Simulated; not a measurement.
Entries from a set of simulations; values are calculated unless marked as measured.

### The stack of blue phosphorene under 2H-WSSe, shifted by two thirds of the diagonal under a gate

The cell holds 5 atoms: 2 P, 1 Se, 1 W and 1 S. Its edges and angles: a = 3.196 Å, b = 3.196 Å, c = 45.507 Å, α = 90.0°, β = 90.0°, γ = 120.0°. Regions: layer 1: blue phosphorene, 2 atoms (2 P); layer 2: 2H-WSSe, 3 atoms (1 Se, 1 W and 1 S). Vacuum lies along c.

```yaml
method: plane-wave DFT, PBEsol-D3(BJ), built-in PAW (and 1 further level or step)
program: unnamed code
settings_of_one_run: cutoff 420 eV, 90×90×1 k-mesh, Fermi-Dirac occupations, smearing width 0.02585 eV, 2 layers, gates one, above, added electrons 0, PAW set soft 2, distance from the layer to a gate 4.5 Å
cost: 11 runs, 52 min in all on 4 threads of Arm Neoverse V2, shared host (the runs of this entry)
notes: The program’s warnings: xc potential rough in thin density. Spin-orbit coupling is left out, which matters for the bands of elements this heavy.
gap_with_uncharged_gates: 0.860 eV
gate_voltage_at_11x1e13_holes_per_cm2: -7.61 V
gate_voltage_at_6x1e13_electrons_per_cm2: +4.82 V
total_capacitance_near_9x1e13_holes_per_cm2: 2.43 µF/cm²
```

Putting 11×10¹³ holes per cm² on the layer takes -7.61 V on the gate; how far the Fermi level moves against the bands is taken for single layers without spin and with an even electron count alone. Between the first holes and the first electrons the voltage runs over 2.95 V: the drop across the plates for that charge, plus the way of the Fermi level through the region of the 0.86 eV gap. The zero of the voltage lies where the smearing puts the uncharged Fermi level.

[Logs are printed without paths, hosts, clocks, repeated set-up lines and the standing remarks that a program may print on its own settings, such as how far it seeks lower states.]

[Hosts, paths, dates, database ids (printed as entryN), source tags and the programs' standing remarks are cut or masked in the printed files.]

[Maps of the electrostatic potential energy from the program leave out the sawtooth potential of an applied field or a dipole correction, so their vacuum need not be flat; planar profiles and work functions include it.]
